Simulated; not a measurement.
Some values are withheld and marked by numbers in brackets.

### Lattice dynamics of SrHfO3 (model cell, started as cubic perovskite with Hf in the octahedra)

The structure is cubic, space group Pm-3m (No. 221). Conventional cell: a = 4.069 Å, b = 4.069 Å, c = 4.069 Å, α = 90.00°, β = 90.00°, γ = 90.00°. Sr has 12 O at 2.88 Å nearest. Hf has 6 O at 2.03 Å nearest. Nearest to O lie 2 Hf at 2.03 Å and 4 Sr at 2.88 Å. Farther neighbours and most contacts between anions are not listed.

* method: DFT LDA, scalar-relativistic, plane waves, PAW; PAW set soft_1
* program: unnamed code
* settings of one run: cutoff 420 eV, 8×8×8 k-mesh, 4×4×4 q-mesh, fixed occupations, PAW set soft 1
* cost: 4 runs, 9.5 min in all on 8 threads of Arm Neoverse V2, shared host (the runs of this entry)
* notes: The structure was built from a prototype and need not be the compound’s stable phase. The program’s warnings: vibrations at or below zero. Spin-orbit coupling is left out, which can matter for the heavy elements here. The PAW files were made for PBE and serve the other functionals too. The starting cell was built on a prototype and not taken from a measurement, so the phase need not exist. These are harmonic frequencies at zero temperature: anharmonic shifts, linewidths and thermal expansion are left out.
* space group after relaxation (within 0.01 Å): Pm-3m
* volume per atom: 13.5 Å³
* gap on the k-mesh: 3.70 eV
* highest optical mode at the zone centre (no LO-TO term): [2]
* top of the zone-centre spectrum with the field: [1]
* lowest optical zone-centre mode: -68.5 cm⁻¹
* mean high-frequency dielectric constant: 4.48
* largest Born charge (third of the trace): 5.80 e
* lowest mode on the q mesh (acoustic modes at Γ apart): -187 cm⁻¹
* highest frequency on the path or at a solved wavevector: 893 cm⁻¹
* imaginary modes on the 4×4×4 q mesh: yes

Q: Give the missing entries.

[1] top of the zone-centre spectrum with the field (SrHfO3 (model cell, started as cubic perovskite with Hf in the octahedra)): 776 cm⁻¹. With the macroscopic field of the longitudinal modes the top of the zone-centre spectrum lies at 776 cm⁻¹, against 613 cm⁻¹ without it.
[2] highest optical mode at the zone centre (no LO-TO term) (SrHfO3 (model cell, started as cubic perovskite with Hf in the octahedra)): 613 cm⁻¹. Without the field, the optical modes at Γ span -68 to 613 cm⁻¹ (negative means imaginary).

[Hosts, paths, dates, database ids (printed as entryN), source tags and the programs' standing remarks are cut or masked in the printed files.]
